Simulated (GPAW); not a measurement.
**As K ELNES/XANES of zinc-blende (AlAs)₁₋ₓ(InAs)ₓ at x = 0.125 from DFT**

What does the As K edge look like in zinc-blende (AlAs)₁₋ₓ(InAs)ₓ at x = 0.125?

Main program and level: GPAW 26.7.0; X-ray absorption from dipole matrix elements to empty bands, plane-wave PAW PBE.

### Step 1. The starting structure

The cell holds 16 atoms: 1 In, 8 As and 7 Al. Cell: a = 8.076 Å, b = 8.076 Å, c = 8.076 Å, α = 60.0°, β = 60.0°, γ = 60.0°. 16-atom zinc-blende cell, 1 of 8 Al sites taken by In at random, lattice constants typed for the ends and interpolated (Vegard).

### Step 2. Relaxation

Bond lengths around the absorber set the edge shape, so the atoms are relaxed before any spectrum.

Contents of relax.py:

```python
import numpy as np
from ase import Atoms
from ase.parallel import parprint, paropen
from gpaw import GPAW, PW, FermiDirac, Mixer, MixerDif, setup_paths
from ase.optimize import BFGS

atoms = Atoms('InAsAlAsAlAsAlAsAlAsAlAsAlAsAlAs',
    cell=[[0, 5.710625, 5.710625],
     [5.710625, 0, 5.710625],
     [5.710625, 5.710625, 0]],
    scaled_positions=[[0.000702, 0.999786, 0.999169],
     [0.124922, 0.126503, 0.125306],
     [0.002441, 0.00295, 0.496937],
     [0.127742, 0.12593, 0.625361],
     [0.001251, 0.502474, 0.000379],
     [0.125947, 0.625115, 0.126024],
     [0.996888, 0.501744, 0.49819],
     [0.125149, 0.621008, 0.627212],
     [0.500857, 0.996183, 0.001749],
     [0.622457, 0.12194, 0.125281],
     [0.496251, 0.999985, 0.501831],
     [0.623885, 0.127318, 0.624288],
     [0.498955, 0.497988, 0.999568],
     [0.625075, 0.628299, 0.122188],
     [0.500083, 0.495926, 0.501771],
     [0.62364, 0.622983, 0.626119]],
    pbc=True)
atoms.calc = GPAW(legacy_gpaw=True, mode=PW(400, force_complex_dtype=True), xc='PBE', setups={},
    kpts={'size': (3, 3, 3), 'gamma': True}, occupations=FermiDirac(0.08),
    charge=0, mixer=Mixer(0.1, 5, 50), maxiter=150,
    convergence={'density': 0.0001, 'eigenstates': 1e-6}, txt='relax.txt')
steps = []
opt = BFGS(atoms, logfile='-')
opt.attach(lambda: steps.append([atoms.get_potential_energy(), float(np.linalg.norm(atoms.get_forces(), axis=1).max())]))
done = opt.run(fmax=0.05, steps=30)
out = dict(done=bool(done), steps=steps, frac=atoms.get_scaled_positions().tolist())
import json
with paropen('out.json', 'w') as f:
    json.dump(out, f)
```

On the command line:

```sh
OMP_NUM_THREADS=1 mpirun -n 4 gpaw python relax.py
```

Numbers of over 12 decimals in the logs are rounded to 6 here.

The log of the run:

```text
Input parameters:
  convergence: {density: 0.0001,
                eigenstates: 1e-06}
  kpts: {gamma: True,
         size: (3, 3, 3)}
  maxiter: 150
  mixer: {backend: pulay,
          beta: 0.1,
          method: separate,
          nmaxold: 5,
          weight: 50}
  mode: {ecut: 400.0,
         force_complex_dtype: True,
         name: pw}
  occupations: {fixmagmom: False,
                name: fermi-dirac,
[...]
14 Al    0.00983    0.00605    0.01108
 15 As   -0.01122   -0.00194    0.00101
Step     Time          Energy          fmax
BFGS:    0 02:03:31      -72.664623        1.660103
BFGS:    1 02:03:50      -72.792964        1.247144
BFGS:    2 02:04:17      -72.991780        0.166080
BFGS:    3 02:04:33      -72.996213        0.114968
BFGS:    4 02:04:49      -72.997891        0.088864
BFGS:    5 02:05:04      -72.999095        0.057159
BFGS:    6 02:05:18      -72.999750        0.029424
[key lines of the parts left out:]
Converged after 6 iterations.
Dipole moment: (-23.506225, -23.323872, -23.286480) |e|*Ang
Free energy:    -72.999750
Fermi level: 5.15034
```

Run time: 2.4 min. Hardware: 4 MPI ranks of Arm Neoverse V2, shared host; peak memory 0.32 GiB; 9.7 min of CPU time.

In 6 steps the energy fell by 335 meV (energies extrapolated to zero smearing) and the largest force to 0.029 eV/Å. Atom 4 (As; the text counts from 1, the script from 0) is among those that moved most, by 0.11 Å.

### Step 3. The field without a hole

The ground state comes first: it tells whether the system has a gap, which decides how the excited electron is treated.

Contents of scf.py:

```python
import numpy as np
from ase import Atoms
from ase.parallel import parprint, paropen
from gpaw import GPAW, PW, FermiDirac, Mixer, MixerDif, setup_paths
from gpaw.test import gen
setup_paths.insert(0, '.')
gen('As', name='nch1s', xcname='PBE', corehole=(1, 0, 0), write_xml=True)
from gpaw.mpi import world
world.barrier()

atoms = Atoms('InAsAlAsAlAsAlAsAlAsAlAsAlAsAlAs',
    cell=[[0, 5.710625, 5.710625],
     [5.710625, 0, 5.710625],
     [5.710625, 5.710625, 0]],
    scaled_positions=[[0.9993717, 0.0009298, 0.0003026],
     [0.1301835, 0.1317072, 0.1303333],
     [0.0007461, 0.9994261, 0.5002602],
     [0.1302817, 0.1313679, 0.608835],
     [0.9997232, 0.5018788, 0.9994763],
     [0.1309197, 0.6093394, 0.1307685],
     [0.9974957, 0.50165, 0.5007784],
     [0.124211, 0.6251941, 0.6250494],
     [0.5001254, 0.9982624, 0.9990075],
     [0.6077104, 0.1285516, 0.1312391],
     [0.5002441, 0.998678, 0.5012748],
     [0.6261869, 0.1237917, 0.6245452],
     [0.5011751, 0.4983397, 0.9998622],
     [0.6252671, 0.6239183, 0.1245454],
     [0.4992882, 0.4988364, 0.4996362],
     [0.623306, 0.6242594, 0.6254592]],
    pbc=True)
atoms.calc = calc = GPAW(legacy_gpaw=True, mode=PW(400, force_complex_dtype=True), xc='PBE', setups={1: 'nch1s'},
    kpts={'size': (3, 3, 3), 'gamma': True}, occupations=FermiDirac(0.05),
    charge=0, mixer=Mixer(0.1, 5, 50), maxiter=150,
    convergence={'density': 0.0001, 'eigenstates': 1e-6}, txt='scf.txt')
energy = atoms.get_potential_energy() + calc.get_reference_energy()
ef = calc.get_fermi_level()
out = dict(energy=energy, fermi=ef, forces=atoms.get_forces().tolist())
parprint(f'all-electron energy {energy:.4f} eV, Fermi level {ef:.4f} eV')
ev = np.array([[calc.get_eigenvalues(k, s) for k in range(len(calc.get_ibz_k_points()))] for s in range(calc.get_number_of_spins())])
out['homo'], out['lumo'], out['counts'] = ev[ev < ef].max(), ev[ev > ef].min(), sorted(set((ev < ef).sum((0, 2)).tolist()))
out['filled'] = (ev[:, 0] < ef).sum(1).tolist()
import json
with paropen('out.json', 'w') as f:
    json.dump(out, f)
```

On the command line:

```sh
OMP_NUM_THREADS=1 mpirun -n 4 gpaw python scf.py
```

The log of the run:

```text
Input parameters:
  convergence: {density: 0.0001,
                eigenstates: 1e-06}
  kpts: {gamma: True,
         size: (3, 3, 3)}
  maxiter: 150
  mixer: {backend: pulay,
          beta: 0.1,
          method: separate,
          nmaxold: 5,
          weight: 50}
  mode: {ecut: 400.0,
         force_complex_dtype: True,
         name: pw}
  occupations: {fixmagmom: False,
                name: fermi-dirac,
                width: 0.05}
  setups: {1: nch1s}
  xc: PBE

Initialize ...

[... PAW data sets ...]

Reference energy: -698223.172126  # eV

Spin-paired calculation

[... convergence settings ...]
Symmetries present (total): 1
  [... symmetry matrices ...]

27 k-points: 3 x 3 x 3 Monkhorst-Pack grid
14 k-points in the irreducible part of the Brillouin zone
       k-points in crystal coordinates                weights
   0:     0.00000000    0.00000000    0.00000000          1/27
   1:     0.00000000    0.00000000    0.33333333          2/27
   2:     0.00000000    0.33333333   -0.33333333          2/27
   3:     0.00000000    0.33333333    0.00000000          2/27
   4:     0.00000000    0.33333333    0.33333333          2/27
   5:     0.33333333   -0.33333333   -0.33333333          2/27
   6:     0.33333333   -0.33333333    0.00000000          2/27
   7:     0.33333333   -0.33333333    0.33333333          2/27
   8:     0.33333333    0.00000000   -0.33333333          2/27
   9:     0.33333333    0.00000000    0.00000000          2/27
          ...
  13:     0.33333333    0.33333333    0.33333333          2/27

Wave functions: Plane wave expansion
  Cutoff energy: 400.000 eV
  Number of coefficients (min, max): 6735, 6774
  Pulay-stress correction: 0.000000 eV/Ang^3 (de/decut=0.000000)
  Using FFTW library
  Wavefunction extrapolation:
    Improved wavefunction reuse through dual PAW basis

Occupation numbers: Fermi-Dirac:
  width: 0.0500  # eV

Eigensolver
   Davidson(niter=2)

Densities:
  Coarse grid: 40*40*40 grid
  Fine grid: 80*80*80 grid
  Total Charge: 0.000000

Density mixing:
  Method: separate
  Backend: pulay
  Linear mixing parameter: 0.1
  old densities: 5
  Width of damping distribution: 1.1
  Damping of long wavelength oscillations: 50

[... Hamiltonian set-up ...]
Number of atoms: 16
Number of atomic orbitals: 69
Number of bands in calculation: 49
Number of valence electrons: 74
Bands to converge: occupied

... initialized

Initializing position-dependent things.

Density initialized from atomic densities
Creating initial wave functions:
  49 bands from LCAO basis set

                                   Al

                          Al            Al

                            As Al
                                 Al
                    As
          In            Al
                     As
                             Al
             As            As

                  As
                   As

           As

Atomic positions and initial magnetic moments

Positions:
   0 In     0.007038    5.708765    5.712347    ( 0.0000,  0.0000,  0.0000)
   1 As     1.496415    1.487714    1.495560    ( 0.0000,  0.0000,  0.0000)
   2 Al     8.564146    2.861059    5.711608    ( 0.0000,  0.0000,  0.0000)
   3 As     4.227021    4.220818    1.494183    ( 0.0000,  0.0000,  0.0000)
   4 Al     8.573676   11.416679    8.575086    ( 0.0000,  0.0000,  0.0000)
   5 As     4.226479    1.494403    4.227342    ( 0.0000,  0.0000,  0.0000)
   6 Al     5.724493    8.556082    8.561059    ( 0.0000,  0.0000,  0.0000)
[...]
13 As     4.274196    4.281898    7.133629    ( 0.0000,  0.0000,  0.0000)
  14 Al     5.701903    5.704483    5.699915    ( 0.0000,  0.0000,  0.0000)
  15 As     7.136674    7.131230    7.124378    ( 0.0000,  0.0000,  0.0000)

Unit cell:
           periodic     x           y           z      points  spacing
  1. axis:    yes    0.000000    5.710625    5.710625    40     0.1649
  2. axis:    yes    5.710625    0.000000    5.710625    40     0.1649
  3. axis:    yes    5.710625    5.710625    0.000000    40     0.1649

  Lengths:   8.076043   8.076043   8.076043
  Angles:   60.000000  60.000000  60.000000

Effective grid spacing dv^(1/3) = 0.1799

iter:   1   -74.164013
iter:   2   -73.727704   -2.15  -0.88
iter:   3   -73.063199   -1.60  -0.93
iter:   4   -72.974374   -2.76  -1.34
iter:   5   -73.028143   -2.97  -1.41
iter:   6   -73.012015   -2.96  -1.87
iter:   7   -73.003742c  -4.41  -2.11
iter:   8   -73.002681c  -4.22  -2.28
iter:   9   -72.999183c  -4.12  -2.37
iter:  10   -72.999014c  -5.18  -2.98
iter:  11   -72.998963c  -6.24c -3.22
iter:  12   -72.998938c  -6.02c -3.41
iter:  13   -72.998931c  -6.89c -3.66
iter:  14   -72.998931c  -8.23c -3.86
iter:  15   -72.998934c  -7.25c -3.91
iter:  16   -72.998934c  -8.32c -4.38c

Converged after 16 iterations.

Dipole moment: (-23.508110, -23.325491, -23.287926) |e|*Ang

Energy contributions relative to reference atoms: (reference = -698223.172126)

Kinetic:       +161.897011
Potential:     -144.280504
External:        +0.000000
XC:             -90.832764
Entropy (-ST):   -0.000000
Local:           +0.217323
SIC:             +0.000000
--------------------------
Free energy:    -72.998934
Extrapolated:   -72.998934

Showing only first 2 kpts
 Kpt  Band  Eigenvalues  Occupancy
  0    35      4.43229    2.00000
  0    36      4.43566    2.00000
  0    37      5.84424    0.00000
  0    38      5.84709    0.00000

  1    35      4.19128    2.00000
  1    36      4.19581    2.00000
  1    37      6.38835    0.00000
  1    38      6.48947    0.00000

Fermi level: 5.14126

Gap: 1.409 eV
Transition (v -> c):
  (s=0, k=0, n=36, [0.00, 0.00, 0.00]) -> (s=0, k=0, n=37, [0.00, 0.00, 0.00])
No difference between direct/indirect transitions

Forces in eV/Ang:
  0 In    0.00549    0.00091   -0.00488
  1 As   -0.02257   -0.00388   -0.00626
  2 Al    0.00992   -0.00804   -0.00462
  3 As    0.00356   -0.00613   -0.00913
  4 Al   -0.00877    0.00274   -0.01266
  5 As   -0.00031   -0.01590   -0.00963
  6 Al   -0.01874    0.01905    0.00237
[...]
13 As    0.01255    0.01024   -0.00620
 14 Al    0.00991    0.00710    0.01040
 15 As   -0.00911    0.00054    0.00221
Scalar-relativistic atomic PBE calculation for As (Arsenic, Z=33)
Core hole in 1s state (1s occupation: 2.0)
600 radial gridpoints.
|------------------------------------------------|
|------------------------------------------------|
[... the atom generator's iteration count ...]

Energy contributions:
-------------------------
Kinetic:    +2302.762658
XC:           -83.595879
Potential:  -4479.359419
-------------------------
Total:      -2260.192640

state      eigenvalue         ekin         rmax
-----------------------------------------------
1s^2.0 :  -430.411635   551.249601        0.030
2s^2.0 :   -54.613586   106.674080        0.170
2p^6.0 :   -47.910665   103.785672        0.136
3s^2.0 :    -6.990179    24.693859        0.522
3p^6.0 :    -4.913004    22.195959        0.521
3d^10.0:    -1.493755    17.032069        0.477
4s^2.0 :    -0.532368     3.019714        1.617
4p^3.0 :    -0.190938     1.759224        1.985
-----------------------------------------------
(units: Bohr and Hartree)

Generating PAW setup
Kinetic energy of the core from tauc = 2318.288972328952
Cutoffs:
rc(s)=2.000
rc(p)=2.000
rc(d)=2.000
rc(vbar)=1.800
rc(comp)=2.000
rc(nct)=2.000

Kinetic energy of the core states: 2291.445558
Charge: 0.0
Core electrons: 28.0
Valence electrons: 5.0
Pseudo-core charge: 1.207321
Shape function alpha=2.500
Pseudo-electron charge 6.663542
state    eigenvalue         norm
--------------------------------
4s(2) :    -0.532368     1.194216
*s    :     0.467632
4p(3) :    -0.190938     1.022597
*p    :     0.809062
*d    :     0.000000
--------------------------------

Diagonalizing with gridspacing h=0.050

state   all-electron     PAW
-------------------------------
4s:      -0.532368    -0.532674
4p:      -0.190938    -0.191179
*d:                    0.035724
*f:                    0.070513
-------------------------------
all-electron energy -698296.1711 eV, Fermi level 5.1413 eV
```

It took 39 s on 4 MPI ranks; peak memory 0.33 GiB.

The mesh shows a gap of 1.41 eV. The excited electron is kept all the same, so that all members of the series, with or without a gap, are treated alike.

### Step 4. Cell without a hole, the energy reference

The photon energy needs a difference of total energies, so the cell and mesh of the coming hole run are first run without a hole.

scf.py, as its differences from that of step 3:

```diff
@@ -32,3 +32,3 @@
 atoms.calc = calc = GPAW(legacy_gpaw=True, mode=PW(400, force_complex_dtype=True), xc='PBE', setups={1: 'nch1s'},
-    kpts={'size': (3, 3, 3), 'gamma': True}, occupations=FermiDirac(0.05),
+    kpts={'size': (3, 3, 3), 'gamma': True}, occupations=FermiDirac(0.02),
     charge=0, mixer=Mixer(0.1, 5, 50), maxiter=150,
```

The log of the run:

```text
Input parameters:
  convergence: {density: 0.0001,
                eigenstates: 1e-06}
  kpts: {gamma: True,
         size: (3, 3, 3)}
  maxiter: 150
  mixer: {backend: pulay,
          beta: 0.1,
          method: separate,
          nmaxold: 5,
          weight: 50}
  mode: {ecut: 400.0,
         force_complex_dtype: True,
         name: pw}
  occupations: {fixmagmom: False,
                name: fermi-dirac,
[...]
4s(2) :    -0.532368     1.194216
*s    :     0.467632
4p(3) :    -0.190938     1.022597
*p    :     0.809062
*d    :     0.000000
--------------------------------

Diagonalizing with gridspacing h=0.050

state   all-electron     PAW
-------------------------------
4s:      -0.532368    -0.532674
4p:      -0.190938    -0.191179
*d:                    0.035724
*f:                    0.070513
-------------------------------
all-electron energy -698296.1711 eV, Fermi level 4.9043 eV
[key lines of the parts left out:]
Converged after 16 iterations.
Dipole moment: (-23.508110, -23.325491, -23.287926) |e|*Ang
Free energy:    -72.998934
Fermi level: 4.90429
```

Wall time 39 s (4 MPI ranks); peak memory 0.33 GiB; 2.6 min of CPU time.

Reference energy: -698296.171 eV with the cores included.

[end of part 1 of 3]

[Banner, clock and machine lines of the logs are left out without a mark of their own.]

[Logs are printed without paths, hosts, clocks, repeated set-up lines and the standing remarks that a program may print on its own settings, such as how far it seeks lower states.]

[Hosts, paths, dates, database ids (printed as entryN), source tags and the programs' standing remarks are cut or masked in the printed files.]

[Lists of maxima count a maximum above −3 eV only where it reaches 4 % of the highest in the window and stands out from its surroundings by 2 % of it (1.5 % where it reaches 55 %); shoulders and weaker maxima are passed over, and of the rest the first, up to two pre-edge ones and the few strongest are named.]
